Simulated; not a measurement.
Records of electronic-structure calculations.

```
Simulated STM of Pd(110)-(1x2)-In surface alloy
1.0
     7.78000    0.00000    0.00000
     0.00000    2.75065    0.00000
     0.00000    0.00000   22.84929
Pd In
9 1
Direct
  0.00000 0.00000 0.37200
  0.50000 0.00000 0.37200
  0.25000 0.50000 0.43219
  0.75000 0.50000 0.43219
  0.00000 0.00000 0.49376
  0.50000 0.00000 0.49463
  0.25225 0.50000 0.55951
  0.74775 0.50000 0.55951
  0.00000 0.00000 0.61552
  0.50000 0.00000 0.62197
# method: plane-wave DFT, PBE, built-in PAW; Tersoff-Hamann images (and 3 further levels or steps)
# program: unnamed code
# settings of one run: cutoff 420 eV, 8×22×1 k-mesh, Fermi-Dirac occupations, smearing width 0.05 eV, surface Pd(110)-(1x2)-In surface alloy, biases (-0.2, -0.7, -1.5, 0.2, 0.7, 1.5) V, heights (2.5, 4) Å, PAW set soft 2
# cost: 6 runs, 9.7 min in all on 4 threads of AMD EPYC 7B13 (Zen 3), shared host (the runs of this entry)
# notes: The program’s warnings: xc potential rough in thin density. The in-plane cell was held at the value typed in, not relaxed. Spin-orbit coupling is left out, which matters for the bands of elements this heavy.
# work function: 4.35 eV
# filled states, sample bias -0.2 V, setpoint the mean density at 2.5 Å: corrugation 1.1 Å, highest over In
# filled states, sample bias -0.2 V, setpoint the mean density at 4 Å: corrugation 0.55 Å, highest over In
# filled states, sample bias -0.7 V, setpoint the mean density at 2.5 Å: corrugation 0.96 Å, highest over In
# filled states, sample bias -0.7 V, setpoint the mean density at 4 Å: corrugation 0.58 Å, highest over In
# filled states, sample bias -1.5 V, setpoint the mean density at 2.5 Å: corrugation 0.79 Å, highest over In
# filled states, sample bias -1.5 V, setpoint the mean density at 4 Å: corrugation 0.44 Å, highest over In
# empty states, sample bias +0.2 V, setpoint the mean density at 2.5 Å: corrugation 0.90 Å, highest over In
# empty states, sample bias +0.2 V, setpoint the mean density at 4 Å: corrugation 0.53 Å, highest over In
# empty states, sample bias +0.7 V, setpoint the mean density at 2.5 Å: corrugation 0.58 Å, highest over In
# empty states, sample bias +0.7 V, setpoint the mean density at 4 Å: corrugation 0.15 Å, highest over In
# empty states, sample bias +1.5 V, setpoint the mean density at 2.5 Å: corrugation 0.88 Å, highest over In
# empty states, sample bias +1.5 V, setpoint the mean density at 4 Å: corrugation 0.51 Å, highest over In
```

[Logs are printed without paths, hosts, clocks, repeated set-up lines and the standing remarks that a program may print on its own settings, such as how far it seeks lower states.]

[Hosts, paths, dates, database ids (printed as entryN), source tags and the programs' standing remarks are cut or masked in the printed files.]
